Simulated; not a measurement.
# Scatterers in a linear P chain

Which defect blocks the current most, and in which spin?

Main program and level: unnamed code; DFT LDA, plane waves, PAW; relaxation of a chain's period, in the first sound run; inputs show where later runs differ.

**1. Set-up**

The cell holds 1 atom: 1 P. Cell: a = 7.500 Å, b = 7.500 Å, c = 1.990 Å, α = 90.0°, β = 90.0°, γ = 90.0°. Vacuum lies along a and b. The structure's axis is c.

**2. Relaxation of atoms and period**

Band widths follow the bond lengths, so the chain is relaxed first. The atoms and the third cell vector are free; the box across stays fixed as vacuum. Moments are seeded so that a magnetic state can form if it lies lower. A Fermi-Dirac smearing is set since the result may be a metal. The pressure printed is a third of the stress's trace over the whole box, vacuum included; only the stress along the axis is relaxed.

input.yaml reads:

```yaml
crystal:
  lattice:
    - [7.5, 0.0, 0.0]
    - [0.0, 7.5, 0.0]
    - [0.0, 0.0, 1.9902]
  atoms:
    - { symbol: P, position: [0.5, 0.5, 0.0], spin: 0.3 }
magnetization:
  spin_polarized: true
kpoints:
  mp_grid: { grid: [1, 1, 41] }
scf:
  occupations: { method: fermi_dirac, width: 0.05 }
hamiltonian:
  xc: lda
relax:
  cell: { fix: [a, b, alpha, beta, gamma] }
  max_steps: 60
```

The run is started by

```
dft run input.yaml --threads 4 --pin off --max-ram 8192MiB --backend cpu --events-out ev --progress --plain --runs-dir out
```

Numbers of over 12 decimals in the logs are rounded to 6 here.

Output:

```text
Engine: dft, x86_64-unknown-linux-gnu
Pseudopotentials: kind: paw
Pseudopotential: P, paw, valence charge 5, recommended cutoff 420 eV (normal), P.paw
Functional definition: SPW92
  exchange = slater_x
  correlation = pw_c
Crystal: 1 atoms, lattice volume = 111.949 Å³
Basis set: ecut = 420 eV, 2199 PW (Γ)
Bands: 7, of which v1, the nominal top of the filled ones, is band 3 counted from 1 (2 counted from 0)
Symmetry: 16 space group operations
Space group: P4/mmm (ITA 123), of the structure as read, at distance tolerance 4.8e-5 Å
Magnetic group: BNS 123.339 (UNI 999), of the structure as read, at distance tolerance 4.8e-5 Å
k-points: 21 of 41
Non-local potential: P, projectors of the file, l = 0: 2, l = 1: 2, l = 2: 2
PAW form: soft (Blöchl's): semilocal exchange-correlation on the pseudo side does not see the compensation charge
PAW frozen core: P, regenerated for the run's functional, and the local potential with it (the file was generated under x = pbe(κ = 0.804, μ = 0.219515), c = pbe(β = 0.066725))
PAW one-centre angular grid: P, 110 points (default); XC on 64 Gauss nodes
Initial density: superposition of atomic densities (neutral atoms: chi_scale 0, normalization atom)
Starting moments: Σ|m| = 0.3 μB on 1 of 1 site
Initial wavefunctions: pseudopotential atomic-orbital guess
Functional: x = slater, c = lda
SCF iter   1: F=—  HF=-724.546823 eV  |F-HF|=—  |Δ(HF+E_count)|=         —  Δρ=8.48e-3 (↑5.62e-3 ↓8.48e-3)  dr2=2.80e-1  dr2_m=1.08e-2  M=0.048 μB ∫|m|=0.051 μB  β_m=0.30  ethr=3.10e-3  ⟨swp⟩=6.7  Hψ=3153  notcnv=0
preconditioner: auto → none  [insulator: Δε(μ)=0.177 eV  Ē_g=10.050 eV  σ=0.050 eV  W_gap=0.59  n_scr=8 (ndim 8)  ℏωp=6.9 eV  f_vac=0.594  D(μ)=0.54/eV (n_scr^D=4)  ε∞_Penn≈1.5]
SCF iter   2: F=—  HF=-724.456929 eV  |F-HF|=—  |Δ(HF+E_count)|=   8.99e-2  Δρ=4.96e-3 (↑3.36e-3 ↓4.96e-3)  dr2=7.84e-2  dr2_m=4.74e-3  M=0.058 μB ∫|m|=0.059 μB  β_m=0.30  ethr=3.10e-3  ⟨swp⟩=2.1  Hψ=715  notcnv=0  defer=1
SCF iter   3: F=—  HF=-724.427832 eV  |F-HF|=—  |Δ(HF+E_count)|=   2.91e-2  Δρ=2.01e-3 (↑2.01e-3 ↓1.47e-3)  dr2=3.33e-3  dr2_m=2.41e-3  M=0.062 μB ∫|m|=0.062 μB  β_m=0.30  ethr=1.57e-3  ⟨swp⟩=2.6  Hψ=580  notcnv=0  defer=1
SCF iter   4: F=—  HF=-724.429382 eV  |F-HF|=—  |Δ(HF+E_count)|=   1.55e-3  Δρ=1.63e-3 (↑9.34e-4 ↓1.63e-3)  dr2=3.26e-3  dr2_m=1.40e-3  M=0.053 μB ∫|m|=0.053 μB  β_m=0.30  ethr=6.66e-5  ⟨swp⟩=2.7  Hψ=649  notcnv=0  defer=11
SCF iter   5: F=—  HF=-724.428828 eV  |F-HF|=—  |Δ(HF+E_count)|=   5.54e-4  Δρ=9.22e-4 (↑9.22e-4 ↓9.12e-4)  dr2=1.30e-5  dr2_m=8.58e-4  M=0.048 μB ∫|m|=0.048 μB  β_m=0.30  ethr=6.51e-5  ⟨swp⟩=2.4  Hψ=439  notcnv=0  defer=11
SCF iter   6: F=—  HF=-724.429345 eV  |F-HF|=—  |Δ(HF+E_count)|=   5.17e-4  Δρ=7.49e-4 (↑7.25e-4 ↓7.49e-4)  dr2=3.20e-6  dr2_m=5.57e-4  M=0.041 μB ∫|m|=0.041 μB  β_m=0.30  ethr=2.59e-7  ⟨swp⟩=2.6  Hψ=435  notcnv=0  defer=9
SCF iter   7: F=—  HF=-724.429683 eV  |F-HF|=—  |Δ(HF+E_count)|=   3.38e-4  Δρ=6.02e-4 (↑6.02e-4 ↓6.02e-4)  dr2=1.49e-8  dr2_m=3.72e-4  M=0.036 μB ∫|m|=0.036 μB  β_m=0.30  ethr=2.00e-9  ⟨swp⟩=4.3  Hψ=1142  notcnv=0
Mixer restart at iter 7: flushing history
spin-set hold released at iteration 7 (site moments contracting): the magnetisation degrees of freedom join the quasi-Newton model from the next iteration; the mixer history was flushed
SCF iter   8: F=—  HF=-724.429910 eV  |F-HF|=—  |Δ(HF+E_count)|=   2.26e-4  Δρ=4.98e-4 (↑4.97e-4 ↓4.98e-4)  dr2=1.85e-8  dr2_m=2.54e-4  M=0.030 μB ∫|m|=0.031 μB  β_m=0.46  ethr=2.99e-10  ⟨swp⟩=5.8  Hψ=910  notcnv=0
SCF iter   9: F=—  HF=-724.430364 eV  |F-HF|=—  |Δ(HF+E_count)|=   4.55e-4  Δρ=1.78e-4 (↑1.78e-4 ↓1.75e-4)  dr2=3.05e-8  dr2_m=3.20e-5  M=0.012 μB ∫|m|=0.012 μB  β_m=0.82  ethr=2.99e-10  ⟨swp⟩=7.1  Hψ=1035  notcnv=0
SCF iter  10: F=—  HF=-724.430434 eV  |F-HF|=—  |Δ(HF+E_count)|=   6.92e-5  Δρ=1.51e-5 (↑1.43e-5 ↓1.51e-5)  dr2=1.12e-8  dr2_m=2.21e-7  M=0.001 μB ∫|m|=0.001 μB  β_m=0.91  ethr=2.99e-10  ⟨swp⟩=5.9  Hψ=922  notcnv=0
SCF iter  11: F=—  HF=-724.430434 eV  |F-HF|=—  |Δ(HF+E_count)|=   3.90e-7  Δρ=4.42e-6 (↑2.22e-6 ↓4.42e-6)  dr2=2.16e-8  dr2_m=1.01e-8  M=-0.000 μB ∫|m|=0.000 μB  β_m=0.76  ethr=2.24e-10  ⟨swp⟩=4.8  Hψ=815  notcnv=0
SCF iter  12: F=—  HF=-724.430434 eV  |F-HF|=—  |Δ(HF+E_count)|=   6.82e-9  Δρ=1.65e-6 (↑1.65e-6 ↓1.46e-6)  dr2=1.45e-10  dr2_m=2.46e-9  M=-0.000 μB ∫|m|=0.000 μB  β_m=0.78  ethr=2.24e-10  ⟨swp⟩=4.1  Hψ=732  notcnv=0
SCF iter  13: F=—  HF=-724.430434 eV  |F-HF|=—  |Δ(HF+E_count)|=   4.93e-9  Δρ=1.05e-7 (↑1.05e-7 ↓7.54e-8)  dr2=1.09e-12  dr2_m=8.25e-12  M=-0.000 μB ∫|m|=0.000 μB  β_m=0.89  ethr=2.90e-12  ⟨swp⟩=3.2  Hψ=648  notcnv=0
SCF iter  14: F=-724.430434 eV  HF=-724.430434 eV  |F-HF|=1.14e-13  |Δ(HF+E_count)|=  9.09e-12  Δρ=2.71e-8 (↑2.71e-8 ↓2.36e-8)  dr2=7.26e-14  dr2_m=6.48e-13  M=0.000 μB ∫|m|=0.000 μB  ethr=1.00e-12  ⟨swp⟩=1.5  Hψ=464  notcnv=0
WARN: the starting moments were not kept: the SCF closed with an absolute magnetisation of 1.4e-6 μB, where they sum to 0.3 μB in size (1 site). That is at most 0.1 of that sum. Measured as dr2_m measures the in/out step, that magnetisation stands 3.3e-13 eV from none, at or under the dr2_threshold of 1.0e-7 eV: it is no larger than a step whose dr2_m would equal this threshold. The system may hold no moment; this SC [...]
SCF 1 converged in 14 iterations: F = -724.430434 eV  dr2 = 7.26e-14
  greatest PAW one-centre occupation: 0.815 electrons in one spin orbital (limit 2), on the P atom at site 0 (counted from 0), in its partial waves of l = 0
relax step   1: F+E_penalty+E_count = -724.43043406 eV  Δ(F+E_penalty+E_count) = +0.000e0 eV  max|allowed force component| = 0.000e0 eV/Å  Δτ_max = 0.0000 Å  P = +1.733 GPa  Ω = 111.949 Å³  fix = [a, b, alpha, beta, gamma]  reactions: a +0.083, b +0.083 GPa  (14 SCF iters, dr2 threshold 1.00e-7 eV, accepted)
Crystal: 1 atoms, lattice volume = 115.622 Å³
Basis set: ecut = 420 eV, 2263 PW (Γ)
Initial density: handed on by an earlier stage of this run
Starting moments: Σ|m| = 0.3 μB on 1 of 1 site; this step starts from the density that it was given
Initial wavefunctions: those handed on with the density
iter 1 solved again at ethr=1.55e-4 eV; its pass at ethr=3.10e-3 eV (dr2=7.77e-3 eV) is discarded
SCF iter   1: F=—  HF=-724.510485 eV  |F-HF|=—  |Δ(HF+E_count)|=         —  Δρ=1.09e-3 (↑8.83e-4 ↓1.09e-3)  dr2=7.38e-3  dr2_m=2.02e-5  M=-0.002 μB ∫|m|=0.002 μB  β_m=0.30  ethr=1.55e-4  ⟨swp⟩=2.0  Hψ=3544  notcnv=0
[...]
SCF iter   3: F=—  HF=-724.514060 eV  |F-HF|=—  |Δ(HF+E_count)|=   2.77e-4  Δρ=4.39e-5 (↑3.54e-5 ↓4.39e-5)  dr2=4.56e-6  dr2_m=3.07e-7  M=-0.000 μB ∫|m|=0.000 μB  β_m=0.62  ethr=1.24e-5  ⟨swp⟩=2.0  Hψ=395  notcnv=0
SCF iter   4: F=—  HF=-724.514059 eV  |F-HF|=—  |Δ(HF+E_count)|=   1.46e-6  Δρ=1.14e-5 (↑7.03e-6 ↓1.14e-5)  dr2=3.69e-7  dr2_m=2.37e-8  M=-0.000 μB ∫|m|=0.000 μB  β_m=0.66  ethr=9.13e-8  ⟨swp⟩=3.0  Hψ=441  notcnv=0
iter 5 did not close the SCF: its close was put off for a magnetic moment that had not settled (scf_convergence_deferred on its scf_iter line)
SCF iter   5: F=-724.514059 eV  HF=-724.514059 eV  |F-HF|=2.42e-9  |Δ(HF+E_count)|=   1.39e-7  Δρ=1.89e-6 (↑1.89e-6 ↓1.61e-6)  dr2=2.99e-9  dr2_m=2.29e-9  M=-0.000 μB ∫|m|=0.000 μB  β_m=0.79  ethr=2.00e-9  ⟨swp⟩=5.3  Hψ=836  notcnv=0
iter 6 did not close the SCF: its close was put off for a magnetic moment that had not settled (scf_convergence_deferred on its scf_iter line)
SCF iter   6: F=-724.514059 eV  HF=-724.514059 eV  |F-HF|=3.93e-11  |Δ(HF+E_count)|=   3.06e-9  Δρ=2.09e-7 (↑1.87e-7 ↓2.09e-7)  dr2=1.75e-11  dr2_m=3.86e-11  M=-0.000 μB ∫|m|=0.000 μB  β_m=0.90  ethr=5.98e-11  ⟨swp⟩=1.5  Hψ=810  notcnv=0
SCF iter   7: F=-724.514059 eV  HF=-724.514059 eV  |F-HF|=4.55e-13  |Δ(HF+E_count)|=  5.41e-11  Δρ=2.08e-8 (↑2.08e-8 ↓1.98e-8)  dr2=1.38e-13  dr2_m=4.21e-13  M=-0.000 μB ∫|m|=0.000 μB  ethr=1.00e-12  ⟨swp⟩=1.0  Hψ=804  notcnv=0
the starting moments were not kept: the SCF closed with an absolute magnetisation of 3.9e-7 μB, where they sum to 0.3 μB in size (1 site). That is at most 0.1 of that sum. Measured as dr2_m measures the in/out step, that magnetisation stands 3.2e-14 eV from none, at or under the dr2_threshold of 1.0e-7 eV: it is no larger than a step whose dr2_m would equal this threshold.
SCF 3 converged in 7 iterations: F = -724.514059 eV  dr2 = 1.38e-13
  greatest PAW one-centre occupation: 0.818 electrons in one spin orbital (limit 2), on the P atom at site 0 (counted from 0), in its partial waves of l = 0
relax step   3: F+E_penalty+E_count = -724.51405886 eV  Δ(F+E_penalty+E_count) = -6.956e-3 eV  max|allowed force component| = 0.000e0 eV/Å  Δτ_max = 0.0000 Å  P = -0.005 GPa  Ω = 117.271 Å³  energy of the carried Pulay correction = -2.864e-4 eV  fix = [a, b, alpha, beta, gamma]  reactions: a +0.084, b +0.084 GPa  (7 SCF iters, dr2 threshold 1.00e-7 eV, accepted)
[...]
relax step   4: F+E_penalty+E_count = -724.51417045 eV  Δ(F+E_penalty+E_count) = -1.116e-4 eV  max|allowed force component| = 0.000e0 eV/Å  Δτ_max = 0.0000 Å  P = +0.054 GPa  Ω = 117.098 Å³  energy of the carried Pulay correction = -2.773e-4 eV  fix = [a, b, alpha, beta, gamma]  reactions: a +0.084, b +0.084 GPa  (6 SCF iters, dr2 threshold 8.40e-8 eV, accepted)
Initial wavefunctions: pseudopotential atomic-orbital guess (no wavefunctions were taken with the density)
iter 1 solved again at ethr=3.22e-7 eV; its pass at ethr=3.10e-3 eV (dr2=1.61e-5 eV) is discarded
SCF iter   1: F=—  HF=-724.514701 eV  |F-HF|=—  |Δ(HF+E_count)|=         —  Δρ=2.29e-5 (↑2.29e-5 ↓2.29e-5)  dr2=2.31e-7  dr2_m=1.40e-13  M=0.000 μB ∫|m|=0.000 μB  β_m=0.30  ethr=3.22e-7  ⟨swp⟩=3.9  Hψ=4068  notcnv=0
preconditioner: auto → none  [insulator: Δε(μ)=0.445 eV  Ē_g=10.143 eV  σ=0.050 eV  W_gap=0.87  n_scr=8 (ndim 8)  ℏωp=7.1 eV  f_vac=0.626  D(μ)=0.43/eV (n_scr^D=0)  ε∞_Penn≈1.5]
SCF iter   2: F=—  HF=-724.514702 eV  |F-HF|=—  |Δ(HF+E_count)|=   4.58e-7  Δρ=1.61e-5 (↑1.61e-5 ↓1.61e-5)  dr2=1.13e-7  dr2_m=1.33e-13  M=0.000 μB ∫|m|=0.000 μB  β_m=0.65  ethr=4.62e-9  ⟨swp⟩=1.7  Hψ=337  notcnv=0
SCF iter   3: F=—  HF=-724.514702 eV  |F-HF|=—  |Δ(HF+E_count)|=   6.99e-7  Δρ=2.79e-7 (↑2.79e-7 ↓2.74e-7)  dr2=1.80e-10  dr2_m=5.16e-14  M=-0.000 μB ∫|m|=0.000 μB  β_m=0.61  ethr=2.26e-9  ⟨swp⟩=1.5  Hψ=324  notcnv=0
SCF iter   4: F=—  HF=-724.514702 eV  |F-HF|=—  |Δ(HF+E_count)|=  2.36e-10  Δρ=1.18e-7 (↑1.18e-7 ↓1.12e-7)  dr2=3.34e-11  dr2_m=4.30e-14  M=-0.000 μB ∫|m|=0.000 μB  β_m=0.80  ethr=1.00e-12  ⟨swp⟩=7.1  Hψ=1048  notcnv=0
SCF iter   5: F=-724.514702 eV  HF=-724.514702 eV  |F-HF|=5.23e-12  |Δ(HF+E_count)|=  7.05e-12  Δρ=3.83e-8 (↑3.83e-8 ↓3.76e-8)  dr2=7.97e-12  dr2_m=6.10e-16  M=-0.000 μB ∫|m|=0.000 μB  ethr=1.00e-12  ⟨swp⟩=5.9  Hψ=907  notcnv=0
the starting moments were not kept: the SCF closed with an absolute magnetisation of 5.7e-9 μB, where they sum to 0.3 μB in size (1 site). That is at most 0.1 of that sum. Measured as dr2_m measures the in/out step, that magnetisation stands 8.0e-18 eV from none, at or under the dr2_threshold of 1.0e-11 eV: it is no larger than a step whose dr2_m would equal this threshold.
SCF 5 converged in 5 iterations: F = -724.514702 eV  dr2 = 7.97e-12
relax step   5: F+E_penalty+E_count = -724.51470220 eV  Δ(F+E_penalty+E_count) = -5.317e-4 eV  max|allowed force component| = 0.000e0 eV/Å  Δτ_max = 0.0000 Å  P = +0.062 GPa  Ω = 117.098 Å³  fix = [a, b, alpha, beta, gamma]  reactions: a +0.087, b +0.087 GPa  stress off target by 1.24e-2 GPa on what of the cell is left free  SCF on the basis re-selected at this cell (its energy is not comparable with the rows above)  (5 SCF iters)
basis re-selected at this cell: Δ(F+E_penalty+E_count) = -5.317e-4 eV, ΔP = +0.008 GPa vs the last step (what re-selecting the basis moved, of the pressure what is left beyond the Pulay correction that the steps carried, after the strain that the cell walked since its last selection, with what the two solves' SCF thresholds leave and, on support functions, any second-order correction that the steps lacked; it is no measure of the basis error at this ecutwfc). This SCF's stress stands 1.24e-2 GPa from its target on what of the cell is left free (relax.cell.stress_tol is 5.00e-2 GPa) and its largest allowed force component is 0.00e0 eV/Å (relax.f_tol is 1.00e-2 eV/Å): [rest of the remark cut]
SCF converged after 5 iterations
Magnetization: -0.0000 μB (2.5000 up, 2.5000 down)
Absolute magnetization: 0.0000 μB (∫|ρ↑−ρ↓|, with the PAW one-centre terms)
Spin contamination: 0.0000 ħ² per cell (⟨S²⟩ above its minimum at these occupations)
Per-site moments (μB) at R_I (Å): [(6.900660612609174e-10, 0.858716)]
Free energy (F): -724.514702 eV
Harris-Foulkes:  -724.514702 eV  (|F-HF|=5.23e-12)
Internal energy: -724.510909 eV  (E = F + TS)
E sigma→0 (E₀):  -724.512806 eV
Entropy (-TS):   -0.003793 eV (-3.793 meV/atom)
Fermi energy:    -3.677845 eV
--- Per-component energies (eV) ---
  E_band       = -44.427775
  E_kinetic    = 68.505817
  E_local      = -326.973547  (includes V_loc(G=0)·N_el)
  E_nonlocal   = 35.638090
  E_hartree    = 122.513664
  E_xc         = -59.195958
  E_vxc        = -58.283908  (∫ρ·V_xc dr)
  E_paw        = -540.082549  (= ΣΔE_a)
  E_vpaw       = -8.341523  (= ΣTr[D̂ρ^β])
  E_aug_tail   = 0.000004  (compensation charges beyond the density's cutoff)
  E_ewald      = -25.033782
  E_core_change = 0.117351  (= ΣΔE_core)
  E_smearing   = -0.003793  (= −TS)
  E_closure    = -0.000000  (closes the sum)
  Σ components = -724.514702   (vs F -724.514702, Δ=0.00e0)
--- Forces (eV/Å), atoms counted from 1 ---
  atom   1  P      0.00000000     0.00000000     0.00000000
  max |Σ_I F_I| component: 2.37e-30 eV/Å
--- Stress (GPa, compression-positive) ---
        0.086827       0.000000       0.000000
        0.000000       0.086827       0.000000
        0.000000       0.000000       0.012418
  P = ⅓ Tr σ = 0.0620 GPa (0.620 kbar)
--- Relaxed structure (4 steps of the walk, 4 accepted, 1 SCFs on fresh bases) ---
  F+E_penalty+E_count = -724.51470220 eV   max|allowed force component| = 0.000e0 eV/Å   (the final SCF, on the basis selected at the relaxed cell)
  cell:  # Å, volume = 117.0977 Å³
    - [7.5, 0.0, 0.0]
    - [0.0, 7.5, 0.0]
    - [0.0, 0.0, 2.081737]
  atoms:
    - { symbol: P, position: [0.5, 0.5, 0.0] }
```

The job ended after 1.3 s (4 threads of AMD EPYC 9R45, shared host; peak memory 0.38 GiB; 4.3 s of CPU time).

Relaxation path:

```csv
step,energy less that of the first step (eV),largest force component (eV/Å),pressure (GPa),volume (Å³)
1,0.0000,0.0000,1.73,111.95
2,-0.0767,0.0000,0.58,115.62
3,-0.0836,0.0000,-0.01,117.27
4,-0.0837,0.0000,0.05,117.10
5*,-0.0843,0.0000,0.06,117.10
```

Relaxation steps marked * repeat the geometry before them on a plane-wave basis chosen anew for their cell, so energy and pressure can jump there.

```csv
cell as run,before,after,change
c (Å),1.990,2.082,+4.6 %
```

Final coordinates:

```xyz
1
Lattice="7.5000 0.0000 0.0000 0.0000 7.5000 0.0000 0.0000 0.0000 2.0817" Properties=species:S:1:pos:R:3
P     3.7500    3.7500    0.0000
```

Numbers from this step:

* energy at zero smearing: -724.5128 eV
* cell length along the wire: 2.082 Å

The cell's length comes to 2.082 Å with no moment.

**3. Bands of the perfect wire**

This step: DFT LDA, plane waves, PAW; channels and complex bands of a perfect chain.

At the relaxed period the Bloch states of the perfect chain are found at each energy: those that move forward count the open channels, and those that decay describe how a disturbance dies away inside the wire itself. An energy step of 0.035 eV is under the 0.039 eV that the program asks for its thermal average at 300 K.

input.yaml reads:

```yaml
crystal:
  lattice:
    - [7.5, 0.0, 0.0]
    - [0.0, 7.5, 0.0]
    - [0.0, 0.0, 2.0817367986]
  atoms:
    - { symbol: P, position: [0.5, 0.5, 0.0] }
kpoints:
  mp_grid: { grid: [1, 1, 39] }
scf:
  occupations: { method: fermi_dirac, width: 0.05 }
hamiltonian:
  xc: lda
output:
  transmission:
    e_range: [-2, 2]
    de: 0.035
    kmesh: [1, 1]
    reduced_basis: true
    leads: [[0, 0]]
```

Output:

```text
[...]
Crystal: 1 atoms, lattice volume = 117.098 Å³
Basis set: ecut = 420 eV, 2303 PW (Γ)
Bands: 7, of which v1, the nominal top of the filled ones, is band 3 counted from 1 (2 counted from 0)
Symmetry: 16 space group operations
[...]
k-points: 20 of 39
[...]
SCF iter   1: F=—  HF=-724.506660 eV  |F-HF|=—  |Δ(HF+E_count)|=         —  Δρ=3.18e-3  dr2=1.03e-2  ethr=1.77e-3  ⟨swp⟩=6.4  Hψ=1470  notcnv=0
[...]
SCF iter   6: F=-724.510480 eV  HF=-724.510480 eV  |F-HF|=1.57e-11  |Δ(HF+E_count)|=   1.48e-8  Δρ=2.68e-7  dr2=9.56e-11  ethr=5.16e-11  ⟨swp⟩=3.4  Hψ=728  notcnv=0
SCF 1 converged in 6 iterations: F = -724.510480 eV  dr2 = 9.56e-11
[...]
transmission: 3 of 18 steps passed
transmission: 6 of 18 steps passed
[...]
transmission: 18 of 18 steps passed
SCF converged after 6 iterations
Free energy (F): -724.510480 eV
[...]
Internal energy: -724.505928 eV  (E = F + TS)
E sigma→0 (E₀):  -724.508204 eV
Entropy (-TS):   -0.004552 eV (-4.552 meV/atom)
Fermi energy:    -3.573302 eV
[...]
--- Band table (eV; the first three rows and the last of 20) ---
[...]
--- Transmission ---
  basis      : 497 plane waves across, 3 finite elements along
  points     : 1, standing for a mesh of 1 x 1
  filling    : by the input's occupations and mesh, since the crystals that have channels conduct as metals do. If one of these is a semiconductor, that mesh has misplaced its level
  energies   : 115 from -2.000000 to 1.990000 eV about the Fermi level, 0.035000 eV apart; the leads are filled to 0.000000 eV, and channels, transmission and decay are at -0.005000 eV
  crystal 0  : P1, at the sites [0, 0], period 2.0817 Å: whole cells are its period
    offset         : up to 0.0000 Å between an atom of the period and one for which it stands
    filled         : 14.7 meV over the level at which it is neutral
    channels       : 3.000000e0 a spin
    conductance    : 4.1323e14 S/m² at 300 K; may be off by some 0.0 % by where its bands' edges are placed, 0.0 % from the distance to neutral
```

It took 2 s on 4 threads; peak memory 0.45 GiB; 6.5 s of CPU time.

This step gave:

```yaml
energy_at_zero_smearing: -724.5082 eV
channels_at_the_energy_nearest_the_fermi_level_one_spin: 3
conductance_of_the_lead_as_this_run_defines_it: 3.000 G₀
band_gap: 0 eV
```

The open channels of the lead, one spin stays at 3 for energy from -2 to 1.99 eV.

The slowest values at each energy, most degenerate partners merged, listed up to 1.5 1/Å. Table of Im kz of the slowest decaying states by energy, zero at the Fermi level:

```csv
energy (eV),decay 1 (Å⁻¹),decay 2 (Å⁻¹),decay 3 (Å⁻¹),decay 4 (Å⁻¹)
-2.0000,1.25,1.41,1.49,-
-1.7550,1.22,1.38,1.47,-
-1.5100,1.20,1.36,1.44,-
-1.2650,1.17,1.34,1.42,-
-0.9850,1.14,1.31,1.40,1.48
-0.7400,1.11,1.28,1.37,1.46
-0.4950,1.08,1.26,1.35,1.44
-0.2500,1.05,1.23,1.32,1.41
-0.0050,1.02,1.21,1.30,1.39
0.2400,0.984,1.18,1.27,1.37
0.4850,0.950,1.15,1.25,1.34
0.7650,0.910,1.12,1.22,1.32
1.0100,0.874,1.09,1.19,1.29
1.2550,0.835,1.06,1.16,1.26
1.5000,0.795,1.03,1.14,1.24
1.7450,0.753,0.997,1.11,1.21
```

By hand: the program gives 4.1323 × 10^14 S/m² over the cell's cross-section of 56.25 Å² = 5.625 × 10^-19 m², so one cell conducts 2.324 × 10^-4 S. Divided by G0 = 2e²/h = 7.748 × 10^-5 S this is 3.00 G0, a resistance of 4.30 kΩ.

At the computed energy nearest the Fermi level there are 3 channels a spin, and the thermal average gives 3.00 G₀.

(Part 1 of 4 ends here.)

[Logs are printed without paths, hosts, clocks, repeated set-up lines and the standing remarks that a program may print on its own settings, such as how far it seeks lower states.]

[Hosts, paths, dates, database ids (printed as entryN), source tags and the programs' standing remarks are cut or masked in the printed files.]
